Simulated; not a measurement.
Rows from a G0W0 calculation on WS2/WSe2 (van der Waals superlattice) (P3m1) (G0W0 on PBEsol, plane waves, PAW; PAW set soft_1; 9×9×2 mesh, 111 empty bands, screening to 60 eV, PAW set soft_1 files), in eV. Spin-orbit coupling is left out.

| row | Σx | Σc | Vxc | Z |
| --- | --- | --- | --- | --- |
| A | -19.40 | 1.63 | -18.04 | 0.76 |
| B | -19.47 | 0.80 | -19.07 | 0.77 |
| C | -18.59 | 2.13 | -16.54 | 0.78 |
| D | -14.61 | -3.93 | -19.32 | 0.76 |
| E | -13.48 | -3.31 | -17.45 | 0.78 |
| F | -13.64 | -3.87 | -18.31 | 0.77 |

Which rows are filled states and which are empty ones, and how can one tell?

Filled: A, B and C. Empty: D, E and F. The sign of Σc tells: for a filled state bare exchange, which holds its interaction with itself, lies below Vxc (Σx − Vxc is -0.4 eV or lower here) and screening gives part back as a positive Σc. For an empty state Σx lies above Vxc (+4.0 eV or more) and the Coulomb hole leaves Σc negative.

Measured cost: 75 s on 1 × NVIDIA H100 80GB HBM3 (shared by up to 6 runs) with 3 threads of AMD EPYC 7R13 (Zen 3), shared host (G0W0, PBEsol, WSeS, 6 atoms, k-mesh 9×9×2, cutoff 420 eV, 111 empty bands, screening cutoff 60 eV, contour deformation).

[Runs of the session that timed out or met a known fault of the program may be left out.]

[Cells called generated may have been cut or substituted from an entry of the Crystallography Open Database or the Materials Project.]

[Hosts, paths, dates, database ids (printed as entryN), source tags and the programs' standing remarks are cut or masked in the printed files.]
